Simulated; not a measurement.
## 1T-CaClI bilayer, like faces together: dipole of the cell against applied field, fitted and tested on a withheld row

System: 1T-CaClI bilayer, like faces together, 2 I, 2 Ca and 2 Cl in the cell. Cell as run: a = 4.212, b = 4.212, c = 26.781 Å, angles 90.0, 90.0, 120.0°, 6 atoms. From the study “1T-CaClI bilayer (like faces together) in a perpendicular field”.

Method: plane-wave DFT, PBEsol-D3(BJ), built-in PAW; response to a field along the normal, atoms held. The program's warnings: xc potential rough in thin density. Semilocal functionals give gaps that are too small, and excitons are not included. The field series itself is without spin-orbit coupling.

The table, with one value held back:

```
applied field (V/Å)  dipole of the cell (e·Å)
              -0.25                   -0.2036
              -0.03                   -0.0413
                  0                   -0.0192
               0.03                    0.0029
               0.15                         ?
               0.25                    0.1651
```

Q: Choose a law, fit it, and give the withheld dipole of the cell (applied field = 0.15 V/Å).

**Law.** In a weak field the induced dipole is proportional to the field, so the points should lie on a straight line whose intercept is the permanent dipole. In symbols, p = c0 + c1 F, with dipole of the cell in e·Å.

**Fit.** Least squares on 5 rows: the means are 0 for F and -0.01922 for the value; the sums about the means are Sxx = 0.1268 and Sxy = 0.093501. So c1 = Sxy/Sxx = 0.73739 and c0 = -0.01922 − c1 × 0 = -0.01922.

```
applied field (V/Å)  computed       fit  computed − fit
              -0.25   -0.2036  -0.20357        -0.00003
              -0.03   -0.0413  -0.04134         0.00004
                  0   -0.0192  -0.01922         0.00002
               0.03    0.0029   0.00290         0.00000
               0.25    0.1651   0.16513        -0.00003
```

The slope, 0.737 e Å²/V, is the response of the cell; times 14.40 eV Å it is a polarisability volume α of 10.6 Å³. Over the cell's area of 15.36 Å², 4πα/A = 8.68 Å, which in a slab model is d (1 − 1/ε).

**Prediction.** At applied field = 0.15 V/Å the law predicts 0.09139 e·Å. The computed value is 0.0913 e·Å, 0.00009 below the prediction (0.1 % of it). The row lies between fitted rows, so this is an interpolation. The miss is 3.1 times the rms residual of the fit, 0.00003.

Measured cost of this study's runs, whether or not they are used above (PBEsol-D3(BJ), CaICl, 6 atoms, k-mesh 12×12×1, cutoff 420 eV), all on 4 threads of Intel Xeon Platinum 8488C (Sapphire Rapids), shared host:

| run | runs | wall time |
| --- | --- | --- |
| SCF, bands and DOS | 2 | 21 to 23 s each |
| SCF and bands | 4 | 14 to 15 s each |

[Logs are printed without paths, hosts, clocks, repeated set-up lines and the standing remarks that a program may print on its own settings, such as how far it seeks lower states.]

[Hosts, paths, dates, database ids (printed as entryN), source tags and the programs' standing remarks are cut or masked in the printed files.]

[Maps of the electrostatic potential energy from the program leave out the sawtooth potential of an applied field or a dipole correction, so their vacuum need not be flat; planar profiles and work functions include it.]
